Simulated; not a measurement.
# A ladder of settings on wurtzite SiC, size series (36 atoms), part 2 of 3

One fixed geometry of wurtzite SiC, size series (36 atoms) is solved on a ladder of settings. A setting counts as converged where the r.m.s. difference of forces stays under 1 % of the r.m.s. force.

Kohn-Sham DFT, PBE, PAW (set soft_2), plane waves.

The cell: 18 Si and 18 C. The cell is under 6 Å thick along one periodic direction.

So far. Step 4 (Γ point alone): Forces differ from the reference by 243 meV/Å r.m.s., 180 % of their size, far over a tolerance of 1 %; the energy by -100 meV/atom and the pressure by -0.13 GPa. The setting is coarser than the default on purpose. Step 5 (Cutoff 350 eV): Forces differ from the reference by 1.4 meV/Å r.m.s., 1.00 % of their size, within a tolerance of 1 %; the energy by +17 meV/atom and the pressure by -0.12 GPa.

## 6. Support functions medium

With localised support functions most steps grow linearly with size, though the diagonalisation grows faster unless the density matrix is cut; this run measures error and cost at this size. The level medium gives here a grid of 48×48×24 points and a radius of 3.44 Å.

This step: Kohn-Sham DFT, PBE, PAW (set soft_2), localised support functions (medium).

input.yaml reads:

```yaml
crystal:
  lattice:
    - [9.228, 0.0, 0.0]
    - [-4.614, 7.99168, 0.0]
    - [0.0, 0.0, 5.048]
  atoms:
    [... the 36 atom lines of step 2 ...]
kpoints:
  mp_grid: { grid: [1, 1, 2] }
hamiltonian:
  xc: pbe
scf:
  occupations: { method: fixed }
  eigensolver: { kind: { support_functions: { accuracy: medium } } }
  max_iter: 150
output:
  forces: true
  stress: true
  eigenvalues: true
```

Command:

```
$ dft run input.yaml --threads 4 --pin off --max-ram 8192MiB --backend cpu --events-out ev --progress --plain --runs-dir out
```

Numbers of over 12 decimals in the logs are rounded to 6 here.

The log of the run:

```text
Warning: scf.eigensolver.kind.support_functions: disabling space-group detection — the functions' gradient is summed over unrotated k-points, so no spatial operation reduces the k-mesh or symmetrises the density; time reversal is kept, so that k and −k are solved as one point where they differ and the mesh holds both, and exact exchange and, on two spinor components, a DFT+U term hold to it where the run has them: [...]
settings of this run that can trade accuracy for cost: scf.eigensolver.kind.support_functions [...]
[...]
Crystal: 36 atoms, lattice volume = 372.276 Å³
Basis set: ecut = 420 eV, 7241 PW (Γ), exchange–correlation on 128×128×72 points (8 copies of the dense FFT grid, shifted against one another)
Bands: 87, of which v1, the nominal top of the filled ones, is band 72 counted from 1 (71 counted from 0)
Symmetry: 1 space group operations
k-points: 2
[...]
Eigensolver: Support functions (medium, 48×48×24 points, laid for a spacing of at most 0.228497 Å, radius 3.441445 Å, 2 species' potentials softened for the grid, 2 wholly corrected for its errors in the mean over positions, 2 with the egg-box correction, energy correction by exact trace)
[...]
SCF iter   1: F=—  HF=-15980.503243 eV  |F-HF|=—  |Δ(HF+E_count)|=         —  Δρ=1.41e-1  dr2=9.11e1  ethr=1.00e-1
[...]
SCF iter   8: F=—  HF=-15964.226896 eV  |F-HF|=—  |Δ(HF+E_count)|=   8.19e-4  Δρ=3.48e-5  dr2=3.53e-6  ethr=8.61e-9  κ⁻¹=2.8e-7(r=6)
SCF iter   9: F=-15964.227446 eV  HF=-15964.227445 eV  |F-HF|=1.83e-8  |Δ(HF+E_count)|=   5.49e-4  Δρ=4.54e-6  dr2=3.52e-8  ethr=2.45e-9
SCF 1 converged in 9 iterations: F = -15964.231588 eV  dr2 = 3.52e-8
[...]
SCF converged after 9 iterations
Stability not checked: this state was not tested for a lower state beside it, because the mixer in use, unlike msr1, does not test its closes by its own steps (another_mixer; see scf.mixing.algorithm and scf.lower_state_search)
Free energy (F): -15964.231588 eV
[...]
Internal energy: -15964.231588 eV  (E = F + TS)
E sigma→0 (E₀):  -15964.231588 eV
Fermi energy:    9.731190 eV
[...]
Σ components = -15964.231588   (vs F -15964.231588, Δ=0.00e0)
--- Forces (eV/Å), atoms counted from 1 ---
  atom   1  Si    -0.00016257     0.00012596     0.23385627
  atom   2  C     -0.00013470     0.00008121    -0.23438212
  atom   3  Si     0.00015509     0.00007476     0.23391514
  atom   4  C      0.00008387     0.00003798    -0.23450227
[...]
atom  36  C     -0.00090650    -0.00060513    -0.23468841
  max |Σ_I F_I| component: 7.14e-3 eV/Å
--- Stress (GPa, compression-positive) ---
        5.209543      -0.000446      -0.000131
       -0.000446       5.208771      -0.000169
       -0.000131      -0.000169       2.233771
  P = ⅓ Tr σ = 4.2174 GPa (42.174 kbar)
--- Band table (eV) ---
[...]
```

Wall time 49 s (4 threads of Arm Neoverse V1, shared host); peak memory 1 GiB.

The program notes that the band table was not solved further than the SCF left it and it switched symmetry off.

Keys that differ from the reference: support_functions.accuracy = "medium" and scf.max_iter = 150.

Forces differ from the reference by 0.47 meV/Å r.m.s., 0.34 % of their size, within a tolerance of 1 %; the energy by -1.9 meV/atom. The two runs also began from different starting densities, which bears on cycles and time.

## 7. Dispersion D3(BJ)

Semilocal functionals miss long-range dispersion, so a term for it is added. Such a term doesn't depend on the density, so the levels stay.

This step: Kohn-Sham DFT, PBE+D3(BJ), PAW (set soft_2), plane waves.

input.yaml, the sections that differ from step 6:

```yaml
hamiltonian:
  xc: pbe
  dispersion: d3bj
scf:
  occupations: { method: fixed }
output:
  forces: true
  stress: true
  populations: true
  dos:
    method: { smearing: { sigma: 0.1 } }
    de: 0.1
    projected: { site_lists: { C: [C], Si: [Si] } }
  eigenvalues: true
# crystal, kpoints: as in step 6
```

The log of the run:

```text
[...]
Crystal: 36 atoms, lattice volume = 372.276 Å³
Basis set: ecut = 420 eV, 7241 PW (Γ), exchange–correlation on 128×128×72 points (8 copies of the dense FFT grid, shifted against one another)
Bands: 108, of which v1, the nominal top of the filled ones, is band 72 counted from 1 (71 counted from 0)
Symmetry: 108 space group operations
[...]
k-points: 2
[...]
SCF iter   1: F=—  HF=-15975.008668 eV  |F-HF|=—  |Δ(HF+E_count)|=         —  Δρ=6.09e-3  dr2=9.18e-2  ethr=1.77e-3  ⟨swp⟩=4.5  Hψ=822  notcnv=0  defer=58
[...]
SCF iter   5: F=—  HF=-15974.993296 eV  |F-HF|=—  |Δ(HF+E_count)|=   4.92e-4  Δρ=1.16e-5  dr2=4.42e-7  ethr=2.27e-8  ⟨swp⟩=2.0  Hψ=277  notcnv=0  defer=52
SCF iter   6: F=-15974.993297 eV  HF=-15974.993297 eV  |F-HF|=8.91e-9  |Δ(HF+E_count)|=   5.38e-7  Δρ=2.07e-6  dr2=1.36e-8  ethr=6.94e-11  ⟨swp⟩=14.0  Hψ=1324  notcnv=0
SCF 1 converged in 6 iterations: F = -15974.993297 eV  dr2 = 1.36e-8
[...]
SCF converged after 6 iterations
Free energy (F): -15974.993297 eV
[...]
Internal energy: -15974.993297 eV  (E = F + TS)
E sigma→0 (E₀):  -15974.993297 eV
Fermi energy:    9.731772 eV
[...]
Σ components = -15974.993297   (vs F -15974.993297, Δ=0.00e0)
--- Forces (eV/Å), atoms counted from 1 ---
  atom   1  Si     0.00000000     0.00000000     0.23369341
  atom   2  C     -0.00000000    -0.00000000    -0.23368562
  atom   3  Si    -0.00000000     0.00000000     0.23369341
  atom   4  C      0.00000000    -0.00000000    -0.23368562
[...]
atom  36  C      0.00000000    -0.00000000    -0.23368562
  max |Σ_I F_I| component: 1.40e-4 eV/Å
--- Stress (GPa, compression-positive) ---
        0.522811      -0.000000       0.000000
       -0.000000       0.522811      -0.000000
        0.000000      -0.000000      -2.409880
  P = ⅓ Tr σ = -0.4548 GPa (-4.548 kbar)
--- Band table (eV) ---
[...]
--- Löwdin populations: 36 sites ---
  site symbol       q [e]
     0     Si      2.9041
     1      C      5.0156
     2     Si      2.9041
[...]
35      C      5.0156
  spilling = 0.010044 (of n_electrons = 144.000000)
```

Wall time 2.2 s (4 threads); peak memory 0.72 GiB.

Forces differ from the reference by 0.36 meV/Å r.m.s., 0.27 % of their size; the pressure by -4.7 GPa.

## 8. Accuracy high

The program's preset is set to high. The cutoff stays at 420 eV, so this doesn't test the plane-wave basis.

This step: Kohn-Sham DFT, PBE, PAW (set soft_2), plane waves.

input.yaml, the sections that differ from step 7:

```yaml
hamiltonian:
  xc: pbe
output:
  forces: true
  stress: true
  populations: true
  dos:
    method: { smearing: { sigma: 0.15 } }
    de: 0.1
    projected: { site_lists: { C: [C], Si: [Si] } }
  eigenvalues: true
accuracy: high
# crystal, kpoints, scf: as in step 7
```

The log of the run:

```text
[...]
Crystal: 36 atoms, lattice volume = 372.276 Å³
Basis set: ecut = 420 eV, 7241 PW (Γ), exchange–correlation on 144×144×80 points (8 copies of the dense FFT grid, shifted against one another)
Bands: 108, of which v1, the nominal top of the filled ones, is band 72 counted from 1 (71 counted from 0)
Symmetry: 108 space group operations
[...]
k-points: 2
[...]
SCF iter   1: F=—  HF=-15964.179116 eV  |F-HF|=—  |Δ(HF+E_count)|=         —  Δρ=6.09e-3  dr2=9.18e-2  ethr=1.77e-3  ⟨swp⟩=4.5  Hψ=822  notcnv=0  defer=58
[...]
SCF iter   6: F=-15964.163329 eV  HF=-15964.163329 eV  |F-HF|=9.84e-9  |Δ(HF+E_count)|=   5.20e-7  Δρ=2.02e-6  dr2=1.29e-8  ethr=6.94e-11  ⟨swp⟩=14.0  Hψ=1323  notcnv=0
SCF iter   7: F=-15964.163329 eV  HF=-15964.163329 eV  |F-HF|=2.11e-10  |Δ(HF+E_count)|=   1.25e-8  Δρ=3.16e-7  dr2=2.59e-10  ethr=1.00e-12  ⟨swp⟩=3.0  Hψ=744  notcnv=0
SCF 1 converged in 7 iterations: F = -15964.163329 eV  dr2 = 2.59e-10
[...]
SCF converged after 7 iterations
Free energy (F): -15964.163329 eV
[...]
Internal energy: -15964.163329 eV  (E = F + TS)
E sigma→0 (E₀):  -15964.163329 eV
Fermi energy:    9.731771 eV
[...]
Σ components = -15964.163329   (vs F -15964.163329, Δ=0.00e0)
--- Forces (eV/Å), atoms counted from 1 ---
  atom   1  Si    -0.00000000     0.00000000     0.23430936
  atom   2  C     -0.00000000    -0.00000000    -0.23430998
  atom   3  Si     0.00000000     0.00000000     0.23430936
  atom   4  C     -0.00000000    -0.00000000    -0.23430998
[...]
atom  36  C     -0.00000000    -0.00000000    -0.23430998
  max |Σ_I F_I| component: 1.11e-5 eV/Å
--- Stress (GPa, compression-positive) ---
        5.224185       0.000000      -0.000000
        0.000000       5.224185       0.000000
       -0.000000       0.000000       2.241066
  P = ⅓ Tr σ = 4.2298 GPa (42.298 kbar)
--- Band table (eV) ---
[...]
--- Löwdin populations: 36 sites ---
  site symbol       q [e]
     0     Si      2.9041
     1      C      5.0156
     2     Si      2.9041
[...]
35      C      5.0156
  spilling = 0.010044 (of n_electrons = 144.000000)
```

Run time: 2.5 s. Hardware: 4 threads; peak memory 0.76 GiB.

Forces differ from the reference by 0.005 meV/Å r.m.s., 0.0038 % of their size, well within a tolerance of 1 %.

## 9. Another try, on a changed input

The input is spoilt on purpose; the run shows how that looks.

This step: Kohn-Sham DFT, HSE06, PAW (set soft_2), localised support functions (low).

input.yaml reads:

```yaml
crystal:
  lattice:
    - [9.228, 0.0, 0.0]
    - [-4.614, 7.99168, 0.0]
    - [0.0, 0.0, 5.048]
  atoms:
    [... the 36 atom lines of step 2 ...]
kpoints:
  mp_grid: { grid: [2, 1, 1] }
hamiltonian:
  xc: hse06
scf:
  occupations: { method: fixed }
  eigensolver: { kind: { support_functions: { accuracy: low } } }
  max_iter: 50
output:
  forces: true
```

The log of the run:

```text
Error: scf.eigensolver.kind.support_functions with hamiltonian.xc: <hybrid> without kpoints.mp_grid.grid: [1, 1, 1] (or any other sampling of one point, a kspacing among them) — on support functions exact exchange is summed at the zone centre alone; use one point without a shift, or scf.eigensolver.kind: auto
```

Run time: 0.03 s. Hardware: 4 threads; peak memory 0.03 GiB.

The run ended with an error.

The program's message: “Error: scf.eigensolver.kind.support_functions with hamiltonian.xc: <hybrid> without kpoints.mp_grid.grid: [1, 1, 1] (or any other sampling of one point, a kspacing among them) — on support functions e …”

The fault in the input: a hybrid on a k-mesh with support functions (hamiltonian.xc = "hse06", kpoints.mp_grid.grid = [2, 1, 1] and support_functions.accuracy = "low"). The fix is to run the hybrid at Γ alone.

## 10. What each setting buys

Differences are against the plane-wave reference (Kohn-Sham DFT, PBE, PAW (set soft_2), plane waves), whose r.m.s. force component is 0.135 eV/Å. Energies are set beside the reference only for runs with its functional, potentials and electron count. The program adds a Pulay correction for the finite basis to its stress, so pressure follows the cutoff otherwise than in a code without one. Times are for 4 threads of Arm Neoverse V1, shared host. The reference's time includes Bader charges, the DOS and grids, which some other runs skip.

```
                     run  Δ force, r.m.s. (meV/Å)  share of r.m.s. force (%)  Δ energy (meV/atom)  Δ pressure (GPa)  Δ gap (eV)  cycles   time  host memory (GiB)
               reference                        -                          -                    -                 -           -       6   95 s               0.73
           cutoff 300 eV                    0.785                      0.580                 69.7             0.263        0.01       6  1.5 s               0.54
           Γ point alone                      243                        180                 -100            -0.131      8.0e-4       7  1.4 s               0.43
           cutoff 350 eV                     1.35                      0.999                 17.2            -0.120      0.0045       6  1.8 s               0.61
support functions medium                    0.466                      0.344                -1.90           -0.0126      3.0e-4       9   49 s                1.0
       dispersion D3(BJ)                    0.363                      0.268                    -             -4.68           0       6  2.2 s               0.72
           accuracy high                    0.005                     0.0038                    0           -1.0e-4           0       7  2.5 s               0.76
```

## 11. What the reference run shows

The comparisons rest on this run, so its electronic structure is set out here.

Length of the force by element:

```
element  coordination  atoms  mean length of the force (eV/Å)  spread  least   most
      C           all     18                            0.234       0  0.234  0.234
     Si           all     18                            0.234       0  0.234  0.234
```

Löwdin charges by element (they lack the spilled electrons, 0.040 e an atom on average):

```
element  coordination  atoms  mean charge (e)  spread  least   most
      C           all     18            -1.02       0  -1.02  -1.02
     Si           all     18             1.10       0   1.10   1.10
```

Bader charges by element:

```
element  coordination  atoms  mean Bader charge (e)  spread  least   most
      C           all     18                  -2.81       0  -2.81  -2.81
     Si           all     18                   2.81       0   2.81   2.81
```

States in the cell by windows of 1 eV, zero at the Fermi level; the larger projections on atomic orbitals stand beside the total:

```
from (eV)  to (eV)  total   C p  Si p  Si s  C s
      -14      -13    6.0   0.4   1.5   1.8  2.2
      -13      -12   12.5   1.1   3.7   2.7  4.9
      -12      -11    3.7   0.2   1.1   0.5  1.9
      -11      -10   10.8   0.2   3.7   0.7  6.2
      -10       -9    0.0   0.0   0.0   0.0  0.0
       -9       -8    1.1   0.5   0.3   0.2  0.0
       -8       -7    9.9   5.1   0.9   3.8  0.1
       -7       -6   23.9  11.9   6.0   3.5  2.4
       -6       -5    4.1   2.2   1.8   0.0  0.0
       -5       -4   11.2   6.5   2.3   0.9  1.3
       -4       -3    5.3   3.4   1.7   0.0  0.0
       -3       -2   26.2  17.6   7.5   0.4  0.4
       -2       -1   14.3  10.3   3.5   0.2  0.0
       -1        0   10.7   9.0   1.4   0.0  0.0
        0        1    1.3   1.2   0.0   0.0  0.0
        1        2    0.1   0.0   0.0   0.0  0.0
        2        3    1.9   0.4   1.1   0.0  0.0
        3        4   17.8   1.2   8.0   2.6  3.3
        4        5    8.3   1.3   3.2   0.6  1.3
```

With fixed occupations the program's Fermi level is the highest filled level; weight inside the gap is the broadening of levels at its edges.

Between -16 and -14 eV lie 3 more states.

The levels nearest the highest filled one (over half full), pooled over k-points and spins:

```
level less the highest filled one (eV)  occupation
                                -0.722           2
                                -0.722           2
                                -0.722           2
                                -0.150           2
                                     0           2
                                     0           2
                                  2.18           0
                                  2.18           0
                                  3.29           0
                                  3.29           0
                                  3.29           0
                                  3.29           0
```

Valence density in the ac plane at fractional y = 0.222, with atoms of C and Si within 0.2 Å of it. It is the smooth field of the valence electrons, not physical close to the nuclei.

Values in e/Å³, 8 rows by 16 columns, each cell a mean:
```
0.3 0.3 0.3 0.3 0.2 0.3 0.3 0.3 0.3 0.2 0.2 0.3 0.3 0.3 0.2 0.2
0.2 0.1 0.1 0.2 0.2 0.2 0.1 0.1 0.2 0.2 0.2 0.2 0.1 0.1 0.2 0.2
0.4 0.3 0.3 0.4 0.4 0.4 0.3 0.2 0.3 0.4 0.4 0.3 0.2 0.3 0.4 0.4
0.5 0.2 0.2 0.5 0.5 0.5 0.3 0.2 0.4 0.5 0.5 0.4 0.2 0.3 0.5 0.5
0.3 0.3 0.3 0.3 0.2 0.3 0.3 0.3 0.3 0.2 0.2 0.3 0.3 0.3 0.2 0.2
0.3 0.8 0.8 0.3 0.1 0.2 0.7 0.9 0.4 0.1 0.1 0.5 0.9 0.6 0.2 0.1
0.7 1.6 1.5 0.6 0.2 0.4 1.3 1.7 0.9 0.3 0.3 1.0 1.7 1.2 0.4 0.2
0.7 1.3 1.3 0.6 0.3 0.5 1.2 1.4 0.8 0.4 0.4 0.9 1.4 1.1 0.5 0.3
```
Columns run along a (9.2 Å), rows up along c (5.0 Å). Atoms in or near the plane, at fractional coordinates: C at (0.11, 0.12), Si at (0.11, 0.50), C at (0.44, 0.12), Si at (0.44, 0.50), C at (0.78, 0.12), Si at (0.78, 0.50).

(Part 2 of 3 ends here.)

[Logs are printed without paths, hosts, clocks, repeated set-up lines and the standing remarks that a program may print on its own settings, such as how far it seeks lower states.]

[Hosts, paths, dates, database ids (printed as entryN), source tags and the programs' standing remarks are cut or masked in the printed files.]
